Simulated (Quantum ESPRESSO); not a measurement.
# 1T-HfS2, 2 layers, AA stacking: a series in biaxial strain, part 3 of 7

Wanted: a table for 1T-HfS2, 2 layers, AA stacking against biaxial strain, and what can be fitted to it.

Quantum ESPRESSO 7.5; plane-wave DFT, PBE, GBRV ultrasoft pseudopotentials.

So far. Step 2 (Relaxing cell and ions of the reference):  The last row is no step: it is a fresh SCF in the final cell with a new plane-wave basis, -1 meV from the row before. Step 3 (Relaxing the ions, -4 %): The relaxation lowers the energy by 19 meV an atom.

### 5. Electrostatic potential, -4 %

plot_num = 11 writes the bare and Hartree potential, from which vacuum levels or, in a crystal, the mean potential are read.

File m0.pot.in:

```
&inputpp
  prefix = 'm0.scf'
  outdir = './out'
  filplot = 'm0.pot.dat'
  plot_num = 11
/
```

On the command line:

```sh
$ OMP_NUM_THREADS=1 mpirun -n 4 pp.x -in m0.pot.in > m0.pot.out
```

Log:

```text
[banner, memory and clock lines left out]
Program POST-PROC v.7.5 starts

          URL

     ./out/m0.scf.save/

     IMPORTANT: XC functional enforced from input :
     Exchange-correlation= PBE
                           (   1   4   3   4   0   0   0)
     Any further DFT definition will be discarded
     Please, verify this is what you really want

     Check: negative core charge=   -0.000016

     negative rho (up, down):  2.205E-01 0.000E+00

     Calling punch_plot, plot_num =  11
     Writing data to file  m0.pot.dat
     Message from routine chdens:
     namelist plot not found or invalid, exiting
```

Wall time 1.2 s (4 MPI ranks of Arm Neoverse V1, shared host); peak memory 0.16 GiB.

Numbers from this step:

```
slope of the potential above                                          : 2.96e-5 eV/Å
upper vacuum line continued to the top atoms, over the valence top    : 5.994 eV
slope of the potential below                                          : -1.82e-5 eV/Å
lower vacuum line continued to the bottom atoms, over the valence top : 5.994 eV
vacuum level at the upper face over the valence top of the mesh       : 5.994 eV
vacuum level at the lower face over the valence top of the mesh       : 5.994 eV
```

Electrostatic potential energy of an electron; zero at the highest filled level of the SCF mesh. Potential energy, planar mean against z:

| z (Å) | potential energy, planar mean (eV) |
| --- | --- |
| 0.0 | 5.99 |
| 0.5 | 5.99 |
| 1.0 | 5.99 |
| 1.5 | 5.99 |
| 2.0 | 5.99 |
| 2.5 | 5.99 |
| 3.0 | 5.99 |
| 3.5 | 5.99 |
| 4.0 | 5.99 |
| 4.5 | 5.99 |
| 5.0 | 5.99 |
| 5.5 | 5.97 |
| 6.0 | 5.87 |
| 6.5 | 5.40 |
| 7.0 | 3.02 |
| 7.5 | -5.80 |
| 8.0 | -10.2 |
| 8.5 | -5.68 |
| 9.0 | -6.23 |
| 9.5 | -5.99 |
| 10.0 | -5.74 |
| 10.5 | -8.14 |
| 11.0 | -9.55 |
| 11.5 | -0.0457 |
| 12.0 | 4.53 |
| 12.5 | 4.86 |
| 13.0 | 1.86 |
| 13.5 | -7.79 |
| 14.0 | -9.49 |
| 14.5 | -5.56 |
| 15.0 | -6.17 |
| 15.5 | -6.13 |
| 16.0 | -5.52 |
| 16.5 | -9.19 |
| 17.0 | -8.15 |
| 17.5 | 1.61 |
| 18.0 | 5.10 |
| 18.5 | 5.81 |
| 19.0 | 5.96 |
| 19.5 | 5.99 |
| 20.0 | 5.99 |
| 20.5 | 5.99 |
| 21.0 | 5.99 |
| 21.5 | 5.99 |
| 22.0 | 5.99 |
| 22.5 | 5.99 |
| 23.0 | 5.99 |
| 23.5 | 5.99 |
| 24.0 | 5.99 |
| 24.5 | 5.99 |

### 6. Band structure, -4 %

Bands along a path place the edges.

File m0.bands.in:

```
&control
  prefix = 'm0.bands'
  outdir = './out'
  pseudo_dir = './pseudo'
  calculation = 'bands'
/
&system
  ibrav = 0
  nat = 6
  ntyp = 2
  ecutwfc = 40
  ecutrho = 200
  occupations = 'smearing'
  smearing = 'fd'
  degauss = 0.002
  nbnd = 30
/
&electrons
  conv_thr = 1e-07
  mixing_beta = 0.4
  electron_maxstep = 120
  mixing_mode = 'plain'
/
ATOMIC_SPECIES
  S   32.0600  s_pbe_v1.4.uspp.F.UPF
  Hf  178.4900  hf_pbe_v1.uspp.F.UPF
CELL_PARAMETERS angstrom
  3.47186333664000 0.00000000000000 0.00000000000000
  -1.73593166880000 3.00672184800000 0.00000000000000
  0.00000000000000 0.00000000000000 24.62431838100000
ATOMIC_POSITIONS crystal
  S   0.666666666700 0.333333333300 0.318629599000
  Hf  0.000000000000 0.000000000000 0.380282206000
  S   0.333333333300 0.666666666700 0.441808372600
  S   0.666666666700 0.333333333300 0.558191627400
  Hf  0.000000000000 0.000000000000 0.619717794000
  S   0.333333333300 0.666666666700 0.681370401000
K_POINTS crystal_b
4
  0.0000000000 0.0000000000 0.0000000000 12
  0.5000000000 0.0000000000 0.0000000000 12
  0.3333333333 0.3333333333 0.0000000000 12
  0.0000000000 0.0000000000 0.0000000000 1
```

On the command line:

```sh
$ cp -r out/m0.scf.save out/m0.bands.save
$ cp out/m0.scf.xml out/m0.bands.xml
$ OMP_NUM_THREADS=1 mpirun -n 4 pw.x -nk 4 -in m0.bands.in > m0.bands.out
```

Log:

```text
[banner, memory and clock lines left out]
Program PWSCF v.7.5 starts

          URL

     Atomic positions and unit cell read from directory:
     ./out/m0.bands.save/

     Message from routine setup:
     using ibrav=0 with symmetry is DISCOURAGED, use correct ibrav instead

     G-vector sticks info

     bravais-lattice index     =            0
     lattice parameter (alat)  =       6.5609  a.u.
     unit-cell volume          =    1734.6693 (a.u.)^3
     number of atoms/cell      =            6
     number of atomic types    =            2
     number of electrons       =        48.00
     number of Kohn-Sham states=           30
     kinetic-energy cutoff     =      40.0000  Ry
     charge density cutoff     =     200.0000  Ry
     Exchange-correlation= SLA  PW   PBE  PBE
                           (   1   4   3   4   0   0   0)

     celldm(1)=   6.560871  celldm(2)=   0.000000  celldm(3)=   0.000000
     celldm(4)=   0.000000  celldm(5)=   0.000000  celldm(6)=   0.000000

     crystal axes: (cart. coord. in units of alat)
               a(1) = (   1.000000   0.000000   0.000000 )
               a(2) = (  -0.500000   0.866025   0.000000 )
               a(3) = (   0.000000   0.000000   7.092537 )

     reciprocal axes: (cart. coord. in units 2 pi/alat)
               b(1) = (  1.000000  0.577350 -0.000000 )
               b(2) = (  0.000000  1.154701  0.000000 )
               b(3) = (  0.000000 -0.000000  0.140993 )

     PseudoPot. # 1 for S  read from file:
     ./pseudo/s_pbe_v1.4.uspp.F.UPF
     Pseudo is Ultrasoft + core correction, Zval =  6.0
     Generated by new atomic code, or converted to UPF format
     Using radial grid of  907 points,  6 beta functions with:
                l(1) =   0
                l(2) =   0
                l(3) =   1
                l(4) =   1
                l(5) =   2
                l(6) =   2
     Q(r) pseudized with  8 coefficients,  rinner =    1.300   1.300   1.300
                                                       1.300   1.300

     PseudoPot. # 2 for Hf read from file:
     ./pseudo/hf_pbe_v1.uspp.F.UPF
     Pseudo is Ultrasoft + core correction, Zval = 12.0
     Generated by new atomic code, or converted to UPF format
     Using radial grid of  921 points,  8 beta functions with:
                l(1) =   0
                l(2) =   0
                l(3) =   0
                l(4) =   1
                l(5) =   1
                l(6) =   2
                l(7) =   2
                l(8) =   3
     Q(r) pseudized with  6 coefficients,  rinner =    1.200   1.200   1.200
                                                       1.200   1.200   1.200
                                                       1.200

     atomic species   valence    mass     pseudopotential
     S                 6.00    32.06000     S ( 1.00)
     Hf               12.00   178.49000     Hf( 1.00)

     12 Sym. Ops., with inversion, found

   Cartesian axes

     site n.     atom                  positions (alat units)
         1        S      tau(   1) = (   0.5000000   0.2886751   2.2598921  )
         2        Hf     tau(   2) = (   0.0000000   0.0000000   2.6971655  )
         3        S      tau(   3) = (  -0.0000000   0.5773503   3.1335421  )
         4        S      tau(   4) = (   0.5000000   0.2886751   3.9589946  )
         5        Hf     tau(   5) = (   0.0000000   0.0000000   4.3953712  )
         6        S      tau(   6) = (  -0.0000000   0.5773503   4.8326446  )

     number of k points=    37  Fermi-Dirac smearing, width (Ry)=  0.0020
                       cart. coord. in units 2pi/alat
        k(    1) = (   0.0000000   0.0000000   0.0000000), wk =   0.0540541
        k(    2) = (   0.0416667   0.0240563   0.0000000), wk =   0.0540541
        k(    3) = (   0.0833333   0.0481125   0.0000000), wk =   0.0540541
        k(    4) = (   0.1250000   0.0721688   0.0000000), wk =   0.0540541
        k(    5) = (   0.1666667   0.0962250   0.0000000), wk =   0.0540541
        k(    6) = (   0.2083333   0.1202813   0.0000000), wk =   0.0540541
        k(    7) = (   0.2500000   0.1443376   0.0000000), wk =   0.0540541
        k(    8) = (   0.2916667   0.1683938   0.0000000), wk =   0.0540541
        k(    9) = (   0.3333333   0.1924501   0.0000000), wk =   0.0540541
        k(   10) = (   0.3750000   0.2165064   0.0000000), wk =   0.0540541
        k(   11) = (   0.4166667   0.2405626   0.0000000), wk =   0.0540541
        k(   12) = (   0.4583333   0.2646189   0.0000000), wk =   0.0540541
        k(   13) = (   0.5000000   0.2886751   0.0000000), wk =   0.0540541
        k(   14) = (   0.4861111   0.3127314   0.0000000), wk =   0.0540541
        k(   15) = (   0.4722222   0.3367877   0.0000000), wk =   0.0540541
        k(   16) = (   0.4583333   0.3608439   0.0000000), wk =   0.0540541
        k(   17) = (   0.4444444   0.3849002   0.0000000), wk =   0.0540541
        k(   18) = (   0.4305556   0.4089564   0.0000000), wk =   0.0540541
        k(   19) = (   0.4166667   0.4330127   0.0000000), wk =   0.0540541
        k(   20) = (   0.4027778   0.4570690   0.0000000), wk =   0.0540541
        k(   21) = (   0.3888889   0.4811252   0.0000000), wk =   0.0540541
        k(   22) = (   0.3750000   0.5051815   0.0000000), wk =   0.0540541
        k(   23) = (   0.3611111   0.5292377   0.0000000), wk =   0.0540541
        k(   24) = (   0.3472222   0.5532940   0.0000000), wk =   0.0540541
        k(   25) = (   0.3333333   0.5773503   0.0000000), wk =   0.0540541
        k(   26) = (   0.3055556   0.5292377   0.0000000), wk =   0.0540541
        k(   27) = (   0.2777778   0.4811252   0.0000000), wk =   0.0540541
        k(   28) = (   0.2500000   0.4330127   0.0000000), wk =   0.0540541
        k(   29) = (   0.2222222   0.3849002   0.0000000), wk =   0.0540541
        k(   30) = (   0.1944444   0.3367877   0.0000000), wk =   0.0540541
        k(   31) = (   0.1666667   0.2886751   0.0000000), wk =   0.0540541
        k(   32) = (   0.1388889   0.2405626   0.0000000), wk =   0.0540541
        k(   33) = (   0.1111111   0.1924501   0.0000000), wk =   0.0540541
        k(   34) = (   0.0833333   0.1443376   0.0000000), wk =   0.0540541
        k(   35) = (   0.0555556   0.0962250   0.0000000), wk =   0.0540541
        k(   36) = (   0.0277778   0.0481125   0.0000000), wk =   0.0540541
        k(   37) = (   0.0000000   0.0000000   0.0000000), wk =   0.0540541

     Dense  grid:    82907 G-vectors     FFT dimensions: (  30,  30, 216)

     Smooth grid:    59293 G-vectors     FFT dimensions: (  27,  27, 192)

     Check: negative core charge=   -0.000016

     The potential is recalculated from file :
     ./out/m0.bands.save/charge-density

     negative rho (up, down):  2.205E-01 0.000E+00
[...]
-1.9306  -1.8852  -1.6988  -1.5985  -1.0259  -0.4442  -0.2534  -0.0887
     1.6282   1.7810   5.4866   5.5020   5.8402   5.8455

          k = 0.4722 0.3368 0.0000 (  7376 PWs)   bands (ev):

   -60.8900 -60.8900 -29.7762 -29.7762 -29.5542 -29.5542 -29.5498 -29.5497
   -11.1788 -11.1130 -10.5649 -10.4956  -4.3338  -4.2937  -2.7983  -2.4876
    -1.9168  -1.8774  -1.7048  -1.6089  -0.9960  -0.4704  -0.4075  -0.2505
     1.7592   1.9253   5.4041   5.4348   5.7862   5.7930

          k = 0.4583 0.3608 0.0000 (  7384 PWs)   bands (ev):

   -60.8899 -60.8899 -29.7725 -29.7724 -29.5571 -29.5570 -29.5537 -29.5536
   -11.1546 -11.0899 -10.5711 -10.5053  -4.2796  -4.2446  -2.8107  -2.5315
    -1.8952  -1.8652  -1.7108  -1.6178  -0.9587  -0.6652  -0.4749  -0.4720
     1.9379   2.1238   5.3061   5.3475   5.6980   5.7059

          k = 0.4444 0.3849 0.0000 (  7372 PWs)   bands (ev):

   -60.8897 -60.8897 -29.7674 -29.7672 -29.5669 -29.5668 -29.5529 -29.5529
   -11.1219 -11.0589 -10.5796 -10.5188  -4.2048  -4.1769  -2.8282  -2.5878
    -1.8686  -1.8512  -1.7122  -1.6200  -0.9323  -0.9255  -0.7285  -0.5134
     2.1411   2.3485   5.2074   5.2574   5.5793   5.5868

          k = 0.4306 0.4090 0.0000 (  7396 PWs)   bands (ev):

   -60.8895 -60.8895 -29.7609 -29.7608 -29.5790 -29.5790 -29.5521 -29.5521
   -11.0817 -11.0210 -10.5905 -10.5358  -4.1102  -4.0916  -2.8504  -2.6511
    -1.8445  -1.8439  -1.7042  -1.6130  -1.2097  -0.9931  -0.8963  -0.5710
     2.3574   2.5837   5.1076   5.1727   5.4356   5.4401

          k = 0.4167 0.4330 0.0000 (  7396 PWs)   bands (ev):

   -60.8893 -60.8893 -29.7530 -29.7530 -29.5929 -29.5928 -29.5512 -29.5511
   -11.0355 -10.9778 -10.6035 -10.5562  -3.9971  -3.9899  -2.8758  -2.7159
    -1.8656  -1.8473  -1.6841  -1.5966  -1.4597  -1.2186  -0.8931  -0.6470
     2.5828   2.8217   5.0005   5.0936   5.2722   5.2733

          k = 0.4028 0.4571 0.0000 (  7384 PWs)   bands (ev):

   -60.8891 -60.8891 -29.7441 -29.7441 -29.6080 -29.6080 -29.5502 -29.5501
   -10.9851 -10.9313 -10.6184 -10.5795  -3.8736  -3.8669  -2.9027  -2.7773
    -1.9594  -1.9582  -1.6590  -1.5856  -1.5718  -1.3664  -0.9059  -0.7406
     2.8168   3.0591   4.8814   5.0110   5.0939   5.0996

          k = 0.3889 0.4811 0.0000 (  7394 PWs)   bands (ev):

   -60.8889 -60.8889 -29.7341 -29.7341 -29.6240 -29.6240 -29.5492 -29.5492
   -10.9325 -10.8837 -10.6348 -10.6053  -3.7446  -3.7216  -2.9291  -2.8316
    -2.1829  -2.1411  -1.6329  -1.5724  -1.5409  -1.4133  -0.9364  -0.8491
     3.0607   3.2947   4.7511   4.8743   4.9221   4.9556

          k = 0.3750 0.5052 0.0000 (  7384 PWs)   bands (ev):

   -60.8888 -60.8888 -29.7231 -29.7231 -29.6404 -29.6404 -29.5483 -29.5483
   -10.8804 -10.8379 -10.6522 -10.6329  -3.6058  -3.5630  -2.9536  -2.8760
    -2.4253  -2.3657  -1.5905  -1.5286  -1.5066  -1.4001  -0.9812  -0.9680
     3.3157   3.5265   4.6143   4.6839   4.7502   4.8586

          k = 0.3611 0.5292 0.0000 (  7372 PWs)   bands (ev):

   -60.8886 -60.8886 -29.7113 -29.7113 -29.6564 -29.6564 -29.5476 -29.5476
   -10.8319 -10.7976 -10.6696 -10.6606  -3.4621  -3.3937  -2.9767  -2.9101
    -2.6477  -2.5933  -1.5350  -1.4846  -1.4721  -1.3639  -1.0913  -1.0331
     3.5828   3.7475   4.4759   4.4912   4.5983   4.7565

          k = 0.3472 0.5533 0.0000 (  7396 PWs)   bands (ev):

   -60.8885 -60.8885 -29.6989 -29.6989 -29.6718 -29.6718 -29.5472 -29.5471
   -10.7916 -10.7697 -10.6847 -10.6840  -3.3260  -3.2172  -3.0069  -2.9417
    -2.8197  -2.7958  -1.4743  -1.4484  -1.4445  -1.3234  -1.2097  -1.0794
     3.8603   3.9305   4.3082   4.3380   4.5011   4.6472

          k = 0.3333 0.5774 0.0000 (  7410 PWs)   bands (ev):

   -60.8885 -60.8885 -29.6861 -29.6861 -29.6857 -29.6857 -29.5471 -29.5470
   -10.7674 -10.7674 -10.6922 -10.6922  -3.2525  -3.0436  -3.0436  -3.0435
    -2.8833  -2.8833  -1.4371  -1.4371  -1.4256  -1.2899  -1.2899  -1.0995
     4.0039   4.0847   4.2028   4.2028   4.5336   4.5336

          k = 0.3056 0.5292 0.0000 (  7390 PWs)   bands (ev):

   -60.8887 -60.8887 -29.7082 -29.7082 -29.6588 -29.6587 -29.5478 -29.5478
   -10.8214 -10.7777 -10.6896 -10.6827  -3.4082  -3.3293  -3.0137  -2.9121
    -2.6914  -2.6266  -1.5707  -1.5068  -1.4486  -1.2585  -1.1670  -1.0236
     3.8283   3.8578   3.9657   4.3052   4.7708   4.9219

          k = 0.2778 0.4811 0.0000 (  7393 PWs)   bands (ev):

   -60.8892 -60.8892 -29.7207 -29.7207 -29.6312 -29.6312 -29.5503 -29.5502
   -10.8940 -10.8104 -10.7313 -10.7086  -3.5095  -3.4859  -3.0219  -2.8585
    -2.3771  -2.2554  -1.6869  -1.5953  -1.5427  -1.2865  -0.9548  -0.8581
     3.6125   3.6367   3.7797   4.0925   5.3338   5.3447

          k = 0.2500 0.4330 0.0000 (  7413 PWs)   bands (ev):

   -60.8901 -60.8901 -29.7213 -29.7213 -29.6043 -29.6043 -29.5546 -29.5545
   -10.9833 -10.8414 -10.8217 -10.8006  -3.4877  -3.4591  -3.0570  -2.8074
    -2.1220  -1.9201  -1.7539  -1.6092  -1.5962  -1.3758  -0.7213  -0.6483
     3.4243   3.4569   3.6141   3.9070   5.6011   5.6474

          k = 0.2222 0.3849 0.0000 (  7421 PWs)   bands (ev):

   -60.8913 -60.8913 -29.7094 -29.7094 -29.5796 -29.5796 -29.5600 -29.5600
   -11.1236 -10.9610 -10.9168 -10.8624  -3.3424  -3.2653  -3.1020  -2.7743
    -2.1723  -1.7465  -1.6678  -1.5098  -1.4658  -1.4118  -0.4864  -0.4112
     3.2380   3.3313   3.4603   3.7516   5.6085   5.6777

          k = 0.1944 0.3368 0.0000 (  7411 PWs)   bands (ev):

   -60.8929 -60.8929 -29.6857 -29.6856 -29.5714 -29.5714 -29.5527 -29.5526
   -11.3301 -11.1689 -10.9827 -10.8781  -3.1655  -3.0930  -2.9490  -2.7386
    -2.3800  -1.8669  -1.4781  -1.3245  -1.2264  -1.2203  -0.2750  -0.1630
     3.0956   3.2268   3.3377   3.6165   5.4945   5.5259

          k = 0.1667 0.2887 0.0000 (  7417 PWs)   bands (ev):

   -60.8948 -60.8948 -29.6527 -29.6525 -29.5797 -29.5796 -29.5328 -29.5328
   -11.5711 -11.4050 -11.0291 -10.8867  -3.2337  -2.8990  -2.7888  -2.6076
    -2.3064  -1.9878  -1.3348  -1.1853  -0.9152  -0.9069  -0.1186   0.0731
     3.0135   3.1587   3.2663   3.4960   5.1157   5.2648

          k = 0.1389 0.2406 0.0000 (  7417 PWs)   bands (ev):

   -60.8967 -60.8967 -29.6134 -29.6133 -29.5891 -29.5889 -29.5152 -29.5151
   -11.8167 -11.6463 -11.0646 -10.8901  -3.4031  -2.9121  -2.7662  -2.4336
    -1.8800  -1.8630  -1.2213  -1.0813  -0.5538  -0.5298  -0.0467   0.2646
     2.9913   3.1367   3.2427   3.3946   4.6642   4.9102

          k = 0.1111 0.1925 0.0000 (  7435 PWs)   bands (ev):

   -60.8986 -60.8986 -29.5986 -29.5983 -29.5722 -29.5722 -29.5006 -29.5006
   -12.0451 -11.8722 -11.0924 -10.8904  -3.6356  -3.0487  -2.6272  -2.2994
    -1.6127  -1.5819  -0.9311  -0.8636  -0.2039  -0.1237  -0.0425   0.3781
     3.0091   3.1477   3.2274   3.3078   4.2386   4.5348

          k = 0.0833 0.1443 0.0000 (  7459 PWs)   bands (ev):

   -60.9002 -60.9002 -29.6069 -29.6066 -29.5338 -29.5338 -29.4893 -29.4893
   -12.2397 -12.0658 -11.1141 -10.8893  -3.8554  -3.2193  -2.3947  -2.1152
    -1.5487  -1.5405  -0.3988  -0.3969  -0.2309   0.2531   0.2583   0.4150
     3.0409   3.1568   3.1715   3.2208   3.8508   4.1746

          k = 0.0556 0.0962 0.0000 (  7467 PWs)   bands (ev):

   -60.9015 -60.9015 -29.6134 -29.6130 -29.5025 -29.5024 -29.4813 -29.4813
   -12.3878 -12.2137 -11.1298 -10.8878  -4.0278  -3.3660  -2.1006  -1.9016
    -1.5865  -1.5644  -0.5060   0.1229   0.2579   0.3405   0.5886   0.6586
     3.0655   3.0779   3.0998   3.1524   3.4995   3.8451

          k = 0.0278 0.0481 0.0000 (  7503 PWs)   bands (ev):

   -60.9023 -60.9023 -29.6177 -29.6173 -29.4821 -29.4820 -29.4765 -29.4765
   -12.4803 -12.3063 -11.1394 -10.8868  -4.1366  -3.4620  -1.7902  -1.7159
    -1.6238  -1.5981  -0.7829   0.1576   0.6980   0.7658   0.8303   0.9044
     2.9952   3.0190   3.0498   3.0525   3.2268   3.6143

          k = 0.0000 0.0000 0.0000 (  7497 PWs)   bands (ev):

   -60.9026 -60.9026 -29.6191 -29.6188 -29.4749 -29.4749 -29.4749 -29.4749
   -12.5117 -12.3378 -11.1427 -10.8865  -4.1737  -3.4953  -1.6383  -1.6383
    -1.6120  -1.6120  -0.9512   0.1109   0.9090   0.9090   0.9935   0.9935
     2.9641   2.9641   2.9880   2.9880   3.1577   3.5437

     XML data file, pseudopotentials, collected wavefunctions

                                        0.00s GPU  (     384 calls)
```

Wall time 46 s (4 MPI ranks); peak memory 0.44 GiB.

Numbers from this step:

* valence top, on the run's zero: 0.9935 eV
* gap by band count: 0.5849 eV

Band numbers count within the set of bands kept for display. Electronic bands along the path, in eV, zero at the highest filled level of the SCF mesh; v1 is the highest filled band, c1 the lowest empty one:

| point | v4 | v3 | v2 | v1 | c1 | c2 | c3 | c4 |
| --- | --- | --- | --- | --- | --- | --- | --- | --- |
| Γ | -0.08 | -0.08 | 0.00 | 0.00 | 1.97 | 1.97 | 1.99 | 1.99 |
| halfway | -1.24 | -1.06 | -0.94 | -0.83 | 1.21 | 1.30 | 3.21 | 3.35 |
| M | -2.03 | -1.43 | -1.19 | -1.02 | 0.59 | 0.73 | 4.53 | 4.53 |
| halfway | -2.45 | -2.21 | -1.89 | -1.64 | 1.59 | 1.83 | 4.01 | 4.10 |
| K | -2.42 | -2.28 | -2.28 | -2.09 | 3.01 | 3.09 | 3.21 | 3.21 |
| halfway | -1.91 | -1.90 | -1.11 | -0.92 | 2.02 | 2.17 | 2.27 | 2.50 |
| Γ | -0.08 | -0.08 | 0.00 | 0.00 | 1.97 | 1.97 | 1.99 | 1.99 |

Along this path the valence top lies at Γ and the conduction bottom at M.

[end of part 3 of 7]

[Logs are printed without paths, hosts, clocks, repeated set-up lines and the standing remarks that a program may print on its own settings, such as how far it seeks lower states.]

[Hosts, paths, dates, database ids (printed as entryN), source tags and the programs' standing remarks are cut or masked in the printed files.]

[Maps of the electrostatic potential energy from the unnamed code leave out the sawtooth potential of an applied field or a dipole correction, so their vacuum need not be flat; planar profiles and work functions include it.]
